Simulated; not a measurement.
# Structural relaxation of random alloy of the zinc-blende GaAs-AlAs line, x = 0.375 (64 atoms)

Wanted: the relaxed structure of random alloy of the zinc-blende GaAs-AlAs line, x = 0.375 (64 atoms) and its electronic structure.

Program: an electronic-structure code. Level of theory: Kohn-Sham DFT, PBE, PAW (set soft_2), plane waves. Results are calculated unless marked as measured.

This is a report of a sequence of runs, with most program output left out.

**1. Set-up**

The cell holds 64 atoms: 20 Ga, 32 As and 12 Al. Its edges and angles: a = 11.485 Å, b = 11.485 Å, c = 11.485 Å, α = 90.0°, β = 90.0°, γ = 90.0°. It derives from GaAs (zinc-blende GaAs-AlAs) and AlAs, repeated 2×2×2. Zinc-blende GaAs-AlAs: 64 atoms, 12 of 32 Ga sites given to Al at random, cell and internal coordinates interpolated linearly between the end members (Vegard's rule); not relaxed, displaced by a Gaussian of 0.02 Å. Lattice constants are starting values near those of PBE.

Before any run, some limits are plain. The host structure and its lattice constant were typed by rule, without a check against the phase diagram. Only the Γ point is sampled in the main run, in a cell whose shortest periodic width is 11 Å.

**2. Single point at the start**

The forces at the start show how far the geometry lies from a minimum of this functional.

File input.yaml:

```yaml
crystal:
  lattice:
    - [11.485, 0.0, 0.0]
    - [0.0, 11.485, 0.0]
    - [0.0, 0.0, 11.485]
  atoms:
    - { symbol: Ga, position: [0.00283, 0.99893, 0.99908] }
    - { symbol: As, position: [0.12313, 0.12651, 0.12099] }
    - { symbol: Al, position: [0.00304, 0.24867, 0.25056] }
    - { symbol: As, position: [0.12457, 0.37755, 0.37141] }
    - { symbol: Al, position: [0.24944, 0.99933, 0.25197] }
    - { symbol: As, position: [0.37308, 0.1247, 0.37347] }
    - { symbol: Ga, position: [0.25007, 0.25101, 0.99808] }
    - { symbol: As, position: [0.37699, 0.37657, 0.12588] }
[... 52 atom lines left out ...]
    - { symbol: Ga, position: [0.74778, 0.50055, 0.75088] }
    - { symbol: As, position: [0.87725, 0.62481, 0.87392] }
    - { symbol: Ga, position: [0.75098, 0.75042, 0.50049] }
    - { symbol: As, position: [0.87487, 0.87702, 0.62564] }
kpoints:
  mp_grid: { grid: [1, 1, 1] }
hamiltonian:
  xc: pbe
scf:
  occupations: { method: fermi_dirac, width: 0.025 }
output:
  forces: true
```

On the command line:

```bash
$ dft run input.yaml --threads 4 --pin off --max-ram 8192MiB --backend cpu --events-out ev --progress --plain --runs-dir out
```

Run time: 36 s. Hardware: 4 threads of Intel Xeon at 2.50GHz (Skylake/Cascade Lake), shared host; peak memory 2.1 GiB; 1.8 min of CPU time.

The run gave:

```yaml
free_energy: -237526.8349 eV
free_energy_per_atom: -3711.3568 eV/atom
scf_cycles: 8
r_m_s_force_component: 0.2142 eV/Å
longest_force: 0.7919 eV/Å
fermi_energy: 7.359 eV
```

The r.m.s. force component of 0.21 eV/Å sets the starting point.

Length of the force by element:

| element | coordination | atoms | mean length of the force (eV/Å) | spread | least | most |
| --- | --- | --- | --- | --- | --- | --- |
| Al | all | 12 | 0.382 | 0.165 | 0.0854 | 0.764 |
| As | all | 32 | 0.361 | 0.162 | 0.0764 | 0.792 |
| Ga | all | 20 | 0.262 | 0.134 | 0.119 | 0.587 |

**3. Cell and atoms relaxed**

Cell and atoms are freed together, to release stress as well as forces.

Edit input.yaml of step 2 so:

```diff
@@ -15 +15,5 @@
   forces: true
+relax:
+  f_tol: 0.04
+  max_steps: 150
+  cell: {}
```

Run time: 2 min. Hardware: 4 threads; peak memory 2.2 GiB; 6.7 min of CPU time.

Relaxation path:

| step | energy less that of the first step (eV) | largest force component (eV/Å) | pressure (GPa) | volume (Å³) |
| --- | --- | --- | --- | --- |
| 1 | 0.0000 | 0.5685 | 0.08 | 1514.93 |
| 2 | -0.2901 | 0.1315 | 0.09 | 1513.37 |
| 3 | -0.3123 | 0.0055 | 0.02 | 1514.92 |
| 4* | -0.3123 | 0.0055 | 0.02 | 1514.92 |

Relaxation steps marked * repeat the geometry before them on a plane-wave basis chosen anew for their cell, so energy and pressure can jump there.

| cell as run | before | after | change |
| --- | --- | --- | --- |
| a (Å) | 11.485 | 11.484 | -0.0 % |
| b (Å) | 11.485 | 11.485 | -0.0 % |
| c (Å) | 11.485 | 11.486 | +0.0 % |
| volume (Å³/atom) | 23.67 | 23.67 | -0.0 % |

The atoms that moved most (Å, as changes of fractional coordinates times the final cell):

| atom | dx | dy | dz | length |
| --- | --- | --- | --- | --- |
| As2 | 0.025 | -0.014 | 0.057 | 0.063 |
| Ga57 | -0.041 | 0.041 | 0.013 | 0.059 |
| Ga51 | 0.007 | 0.053 | -0.020 | 0.057 |
| Al23 | -0.021 | -0.030 | -0.042 | 0.056 |
| As42 | -0.033 | 0.035 | -0.028 | 0.055 |
| As58 | -0.021 | -0.045 | 0.011 | 0.051 |
| As26 | 0.048 | 0.005 | -0.012 | 0.050 |
| As40 | 0.042 | -0.019 | -0.007 | 0.047 |

The relaxation changed the energy by -4.88 meV/atom, and atoms moved by 0.031 Å r.m.s., 0.063 Å at most.

**4. Local order after relaxation**

Bonds before and after, by the cutoffs listed below:

| pair | bonds before | bonds after | mean before (Å) | mean after (Å) | spread before (Å) | spread after (Å) |
| --- | --- | --- | --- | --- | --- | --- |
| As-Ga | 80 | 80 | 2.488 | 2.490 | 0.024 | 0.002 |
| As-Al | 48 | 48 | 2.484 | 2.481 | 0.030 | 0.002 |

Density 4.51 g/cm³, 23.67 Å³ an atom.

g(r), total and by pair (bins of 0.2 Å):

| r (Å) | total | As-As | As-Ga | As-Al | Ga-Ga | Ga-Al | Al-Al |
| --- | --- | --- | --- | --- | --- | --- | --- |
| 2.40 | 6.15 | 0.00 | 12.30 | 12.30 | 0.00 | 0.00 | 0.00 |
| 2.60 | 0.00 | 0.00 | 0.00 | 0.00 | 0.00 | 0.00 | 0.00 |
| 2.80 | 0.00 | 0.00 | 0.00 | 0.00 | 0.00 | 0.00 | 0.00 |
| 3.00 | 0.00 | 0.00 | 0.00 | 0.00 | 0.00 | 0.00 | 0.00 |
| 3.20 | 0.00 | 0.00 | 0.00 | 0.00 | 0.00 | 0.00 | 0.00 |
| 3.40 | 0.00 | 0.00 | 0.00 | 0.00 | 0.00 | 0.00 | 0.00 |
| 3.60 | 0.00 | 0.00 | 0.00 | 0.00 | 0.00 | 0.00 | 0.00 |
| 3.80 | 0.00 | 0.00 | 0.00 | 0.00 | 0.00 | 0.00 | 0.00 |
| 4.00 | 6.80 | 13.65 | 0.00 | 0.00 | 13.05 | 14.50 | 12.10 |
| 4.20 | 0.00 | 0.00 | 0.00 | 0.00 | 0.00 | 0.00 | 0.00 |
| 4.40 | 0.00 | 0.00 | 0.00 | 0.00 | 0.00 | 0.00 | 0.00 |
| 4.60 | 0.00 | 0.00 | 0.00 | 0.00 | 0.00 | 0.00 | 0.00 |
| 4.80 | 4.96 | 0.00 | 9.90 | 9.90 | 0.00 | 0.00 | 0.00 |
| 5.00 | 0.00 | 0.00 | 0.00 | 0.00 | 0.00 | 0.00 | 0.00 |
| 5.20 | 0.00 | 0.00 | 0.00 | 0.00 | 0.00 | 0.00 | 0.00 |
| 5.40 | 0.00 | 0.00 | 0.00 | 0.00 | 0.00 | 0.00 | 0.00 |
| 5.60 | 0.00 | 0.00 | 0.00 | 0.00 | 0.00 | 0.00 | 0.00 |
| 5.80 | 1.72 | 3.44 | 0.00 | 0.00 | 3.50 | 3.37 | 3.58 |
| 6.00 | 0.00 | 0.00 | 0.00 | 0.00 | 0.00 | 0.00 | 0.00 |
| 6.20 | 2.88 | 0.00 | 5.75 | 5.75 | 0.00 | 0.00 | 0.00 |
| 6.40 | 0.00 | 0.00 | 0.00 | 0.00 | 0.00 | 0.00 | 0.00 |
| 6.60 | 0.00 | 0.00 | 0.00 | 0.00 | 0.00 | 0.00 | 0.00 |
| 6.80 | 0.00 | 0.00 | 0.00 | 0.00 | 0.00 | 0.00 | 0.00 |
| 7.00 | 4.58 | 9.15 | 0.00 | 0.00 | 8.80 | 9.75 | 8.15 |
| 7.20 | 0.00 | 0.00 | 0.00 | 0.00 | 0.00 | 0.00 | 0.00 |
| 7.40 | 2.70 | 0.00 | 5.40 | 5.40 | 0.00 | 0.00 | 0.00 |
| 7.60 | 0.00 | 0.00 | 0.00 | 0.00 | 0.00 | 0.00 | 0.00 |
| 7.80 | 0.00 | 0.00 | 0.00 | 0.00 | 0.00 | 0.00 | 0.00 |

Bonds by pair of elements; cutoffs follow the first minimum of g(r), held within bounds set by covalent radii, and pairs that aren't listed don't count as bonded:

| pair A-B | cutoff (Å) | bonds | mean length (Å) | spread (Å) | shortest (Å) | B about A | A about B |
| --- | --- | --- | --- | --- | --- | --- | --- |
| As-Ga | 2.88 | 80 | 2.49 | 0.002 | 2.49 | 2.5 | 4 |
| As-Al | 2.88 | 48 | 2.48 | 0.002 | 2.48 | 1.5 | 4 |

How many atoms have how many bonded neighbours:

| element | mean | 4 |
| --- | --- | --- |
| Al | 4 | 12 |
| As | 4 | 32 |
| Ga | 4 | 20 |

Bond angles, per cent of each kind in bins of 5°:

| angle (°) | As-Ga-As | Al-As-Ga | Ga-As-Ga | As-Al-As | Al-As-Al |
| --- | --- | --- | --- | --- | --- |
| 105–110 | 100.0 | 100.0 | 100.0 | 100.0 | 100.0 |

Bond angles (no mean is given where the spread exceeds 20°):

| angle | count | mean (°) | spread (°) |
| --- | --- | --- | --- |
| As-Ga-As | 120 | 110 | 0.2 |
| Al-As-Ga | 96 | 110 | 0.2 |
| Ga-As-Ga | 72 | 109 | 0.1 |
| As-Al-As | 72 | 110 | 0.2 |
| Al-As-Al | 24 | 110 | 0.1 |

Rings of the network by King's shortest-path rule, up to 12 atoms, one path for each pair of neighbours; H, halogens, alkali and alkaline-earth atoms are left out, and the last column divides by all other atoms, bonded or not:

| ring size (atoms) | rings | per network atom |
| --- | --- | --- |
| 6 | 128 | 2 |

Counting bonds as in the table, all Al atoms have 4, all As atoms have 4 and all Ga atoms have 4 bonded neighbours. The As-Ga-As angle averages 110° with a spread of 0.2°. All rings counted have 6 atoms.

**5. Single point at the relaxed geometry**

The electronic structure is read at the final geometry, in a run of its own.

File input.yaml:

```yaml
crystal:
  lattice:
    - [11.48398, -0.00044, 0.00071]
    - [-0.00044, 11.48485, -0.00048]
    - [0.00071, -0.00048, 11.48609]
  atoms:
    - { symbol: Ga, position: [0.00039, 0.00021, 0.00012] }
    - { symbol: As, position: [0.12528, 0.12525, 0.12592] }
    - { symbol: Al, position: [0.99995, 0.2501, 0.25019] }
    - { symbol: As, position: [0.12528, 0.37516, 0.37426] }
    [... 54 atom lines left out ...]
    - { symbol: Al, position: [0.49981, 0.75028, 0.75021] }
    - { symbol: As, position: [0.62512, 0.87529, 0.87428] }
    - { symbol: Ga, position: [0.75031, 0.50034, 0.74994] }
    - { symbol: As, position: [0.87546, 0.62488, 0.87536] }
    - { symbol: Ga, position: [0.74994, 0.75026, 0.50019] }
    - { symbol: As, position: [0.87475, 0.87565, 0.62559] }
kpoints:
  mp_grid: { grid: [1, 1, 1] }
hamiltonian:
  xc: pbe
scf:
  occupations: { method: fermi_dirac, width: 0.025 }
output:
  forces: true
  stress: true
  populations: true
  dos:
    method: { smearing: { sigma: 0.08 } }
    de: 0.05
    projected: { site_lists: { Al: [Al], As: [As], Ga: [Ga] } }
  eigenvalues: true
  write_density: true
  write_potential: true
  volumetric_format: npy
```

Wall time 52 s (4 threads); peak memory 2.2 GiB; 3 min of CPU time.

The run gave:

```yaml
free_energy: -237527.1472 eV
free_energy_per_atom: -3711.3617 eV/atom
scf_cycles: 8
pressure: 0.02083 GPa
r_m_s_force_component: 0.00183 eV/Å
longest_force: 0.00664 eV/Å
fermi_energy: 7.354 eV
spacing_of_highest_filled_and_lowest_empty_level: 0.7163 eV
spilling_of_the_projection: 0.001803
```

Löwdin charges by element (they lack the spilled electrons, 0.022 e an atom on average):

| element | coordination | atoms | mean charge (e) | spread | least | most |
| --- | --- | --- | --- | --- | --- | --- |
| Al | all | 12 | 0.408 | 8.0e-4 | 0.407 | 0.409 |
| As | all | 32 | -0.164 | 0.0722 | -0.289 | -0.0391 |
| Ga | all | 20 | 0.0881 | 9.0e-4 | 0.0868 | 0.0896 |

Charge against the make-up of the first shell:

| Al neighbours of As | atoms | mean charge (e) |
| --- | --- | --- |
| 0 | 3 | -0.039 |
| 1 | 15 | -0.123 |
| 2 | 9 | -0.206 |
| 3 | 5 | -0.289 |

States in the cell by windows of 1 eV, zero at the Fermi level; the larger projections on atomic orbitals stand beside the total:

| from (eV) | to (eV) | total | As p | Ga p | Al p | Ga s | Al s | As s |
| --- | --- | --- | --- | --- | --- | --- | --- | --- |
| -14 | -13 | 0.0 | 0.0 | 0.0 | 0.0 | 0.0 | 0.0 | 0.0 |
| -13 | -12 | 2.0 | 0.0 | 0.0 | 0.0 | 0.5 | 0.3 | 1.2 |
| -12 | -11 | 29.9 | 0.9 | 3.6 | 2.5 | 3.7 | 1.1 | 17.7 |
| -11 | -10 | 32.1 | 0.3 | 4.7 | 2.6 | 0.7 | 1.0 | 22.1 |
| -10 | -7 | 0.0 | 0.0 | 0.0 | 0.0 | 0.0 | 0.0 | 0.0 |
| -7 | -6 | 22.2 | 9.9 | 0.8 | 0.5 | 8.8 | 1.6 | 0.3 |
| -6 | -5 | 27.0 | 12.5 | 1.4 | 0.8 | 5.8 | 4.1 | 2.3 |
| -5 | -4 | 7.5 | 3.6 | 0.1 | 0.1 | 1.6 | 0.8 | 1.3 |
| -4 | -3 | 53.2 | 31.3 | 11.1 | 6.5 | 1.2 | 1.7 | 1.1 |
| -3 | -2 | 12.1 | 7.9 | 2.6 | 1.5 | 0.0 | 0.0 | 0.0 |
| -2 | -1 | 63.9 | 46.4 | 11.1 | 5.8 | 0.0 | 0.0 | 0.0 |
| -1 | 0 | 6.0 | 5.2 | 0.5 | 0.1 | 0.0 | 0.0 | 0.0 |
| 0 | 1 | 8.0 | 0.8 | 0.8 | 0.7 | 2.7 | 0.7 | 2.1 |
| 1 | 2 | 24.4 | 4.6 | 5.7 | 3.9 | 3.7 | 1.9 | 2.3 |
| 2 | 3 | 33.0 | 7.4 | 7.3 | 4.7 | 3.9 | 2.8 | 3.6 |
| 3 | 4 | 12.3 | 2.4 | 4.0 | 2.7 | 0.4 | 0.7 | 0.6 |
| 4 | 5 | 46.1 | 12.6 | 12.0 | 7.4 | 2.4 | 2.4 | 1.6 |

Between -26 and -14 eV lie 200 more states.

The stored curve holds about 456 of the 776 electrons; the rest, give or take the few that broadening carries across the Fermi level, lie in deeper levels below its range.

The levels nearest the highest filled one (over half full), pooled over k-points and spins:

| level less the highest filled one (eV) | occupation |
| --- | --- |
| -0.941 | 2 |
| -0.940 | 2 |
| -0.940 | 2 |
| -0.0026 | 2 |
| -0.002 | 2 |
| 0 | 2 |
| 0.716 | 0 |
| 1.11 | 0 |
| 1.11 | 0 |
| 1.13 | 0 |
| 1.51 | 0 |
| 1.51 | 0 |

Valence density in the ac plane at fractional y = 0.000, with atoms of Ga and Al within 0.2 Å of it. It is the smooth field of the valence electrons, not physical close to the nuclei.

Ten steps, logarithmic in the rise over the least value, from '0' (0 e/Å³) to '9' (32 e/Å³), each cell a mean:
```
85200000000001378520000000000137
21100000000001122110000000000112
00000000000000000000000000000000
00000000000000000000000000000000
00000000000000000000000000000000
00000000000000000000000000000000
00000000000000000000000000000000
00000000000000000000000000000000
00000000000000000000000000000000
11000000000000000000000000000011
53100000000000000000000000000124
96210000000000000000000000000148
85200000000000000000000000000137
21100000000000000000000000000112
00000000000000000000000000000000
00000000000000000000000000000000
00000000000000000000000000000000
00000000000000000000000000000000
00000000000000000000000000000000
00000000000000000000000000000000
00000000000000000000000000000000
11000000000000011100000000000011
53100000000001245310000000000124
96210000000001489621000000000148
```
Columns run along a (11.5 Å), rows up along c (11.5 Å). Atoms in or near the plane, at fractional coordinates: Ga at (0.00, 0.00), Al at (0.25, 0.25), Ga at (0.00, 0.50), Al at (0.25, 0.75), Ga at (0.50, 0.00), Al at (0.75, 0.25), Al at (0.50, 0.50), Al at (0.75, 0.75).

Electrostatic potential energy in the ac plane at fractional y = 0.000, with atoms of Ga and Al within 0.2 Å of it. With pseudopotentials it is smooth inside the atoms' cores, unlike the true potential.

Ten even steps from '0' (-15 eV) to '9' (11 eV), each cell a mean:
```
00379999999986100037999999998610
24789999999998532478999999999853
88999999999999888889999999999988
99999876678899999999987667889999
99998732225899999999873222589999
99998514632799999999851463279999
99998623423799999999862342379999
99999853346899999999985334789999
99999988888999999999998888899999
67899999999998766788999999999886
01589999999987322258999999999730
00279999999985246327999999998500
00379999999986234237999999998610
24789999999997533468999999999853
88899999999999888889999999999988
99999876678899999999987667889999
99998732225899999999873222589999
99998514632799999999851463279999
99998623423799999999862342379999
99999853346899999999985334689999
99999988888999999999998888899999
67899999999998876789999999999886
01589999999997300158999999999730
00279999999985000027999999998500
```
Columns run along a (11.5 Å; values clipped at the 3rd and 97th percentile), rows up along c (11.5 Å). Atoms in or near the plane, at fractional coordinates: Ga at (0.00, 0.00), Al at (0.25, 0.25), Ga at (0.00, 0.50), Al at (0.25, 0.75), Ga at (0.50, 0.00), Al at (0.75, 0.25), Al at (0.50, 0.50), Al at (0.75, 0.75).

Mean Löwdin charges: Al +0.41, As -0.16, Ga +0.09 e. Charges this small depend on the projection, at times even in sign. The charge on As changes by -0.083 e for each Al neighbour that takes the place of another kind, on average.

A closer look about As54, whose charge lies farthest from its element's mean: 8 atoms, nearest first, numbered in the order of the input, with positions taken from that point.

| atom | x | y | z | distance (Å) | bonds | Löwdin charge (e) |
| --- | --- | --- | --- | --- | --- | --- |
| As54 | 0.00 | 0.00 | 0.00 | 0.00 | 4 | -0.04 |
| Ga53 | -1.43 | -1.44 | -1.44 | 2.49 | 4 | 0.09 |
| Ga63 | -1.44 | 1.44 | 1.44 | 2.49 | 4 | 0.09 |
| Ga19 | 1.44 | 1.44 | -1.44 | 2.49 | 4 | 0.09 |
| Ga25 | 1.44 | -1.44 | 1.44 | 2.49 | 4 | 0.09 |
| As50 | -2.87 | 0.00 | -2.87 | 4.06 | 4 | -0.04 |
| As36 | -2.87 | -2.88 | 0.00 | 4.06 | 4 | -0.12 |
| As40 | 0.01 | -2.87 | -2.87 | 4.06 | 4 | -0.21 |

The column of bonds counts only the pairs As-Ga within 2.88 Å, As-Al within 2.88 Å; other neighbours, such as metal atoms beside each other in a compound, aren't counted, and periodic images can show an atom twice.

**6. K-mesh 2×2×2**

Large cells are often run on few k-points; this run checks whether the reference had enough.

Edit input.yaml of step 5 so:

```diff
@@ -8,3 +8,3 @@
 kpoints:
-  mp_grid: { grid: [1, 1, 1] }
+  mp_grid: { grid: [2, 2, 2] }
 hamiltonian:
@@ -22,4 +22 @@
   eigenvalues: true
-  write_density: true
-  write_potential: true
-  volumetric_format: npy
```

The job ended after 7.9 min (4 threads; peak memory 6.2 GiB; 26 min of CPU time).

The program notes that it cut back its work space to fit the memory limit.

Geometry and reference: those of the single point at the relaxed geometry.

Forces differ from those of the single point at the relaxed geometry by 5.6 meV/Å r.m.s.; the energy by -80 meV/atom, the pressure by -0.16 GPa and the gap by +0.013 eV. It took 7.9 min and 8 cycles; the reference's time can't be set against it, since the two runs asked for unlike analyses.

**7. Functional HSE06**

HSE06 mixes in a quarter of exact exchange at short range, which counters self-interaction, at a higher cost.

This step: Kohn-Sham DFT, HSE06, PAW (set soft_2), plane waves.

Edit input.yaml of step 6 so:

```diff
@@ -8,5 +8,5 @@
 kpoints:
-  mp_grid: { grid: [2, 2, 2] }
+  mp_grid: { grid: [1, 1, 1] }
 hamiltonian:
-  xc: pbe
+  xc: hse06
 scf:
```

The job ended after 15 min (4 threads; peak memory 5 GiB; 55 min of CPU time).

The program notes that the exchange threshold is loose for the stress and the SCF threshold is loose for the stress.

Geometry and reference: those of the single point at the relaxed geometry.

Forces differ from those of the single point at the relaxed geometry by 16 meV/Å r.m.s.; the pressure by -2.0 GPa and the gap by +0.91 eV. It took 15 min and 23 cycles; the reference's time can't be set against it, since the two runs asked for unlike analyses.

Numbers from this run:

```
free energy                                      : -237583.0906 eV
free energy per atom                             : -3712.2358 eV/atom
SCF cycles                                       : 23
pressure                                         : -1.942 GPa
r.m.s. force component                           : 0.0164 eV/Å
longest force                                    : 0.04822 eV/Å
Fermi energy                                     : 7.367 eV
gap (highest filled to lowest empty level) : 1.627 eV
spilling of the projection                       : 0.001895
```

Löwdin charges by element (they lack the spilled electrons, 0.023 e an atom on average):

| element | coordination | atoms | mean charge (e) | spread | least | most |
| --- | --- | --- | --- | --- | --- | --- |
| Al | all | 12 | 0.432 | 0.0011 | 0.431 | 0.434 |
| As | all | 32 | -0.197 | 0.0678 | -0.314 | -0.0793 |
| Ga | all | 20 | 0.130 | 0.001 | 0.128 | 0.131 |

(Continued in part 2 of 2.)

[Logs are printed without paths, hosts, clocks, repeated set-up lines and the standing remarks that a program may print on its own settings, such as how far it seeks lower states.]

[Hosts, paths, dates, database ids (printed as entryN), source tags and the programs' standing remarks are cut or masked in the printed files.]
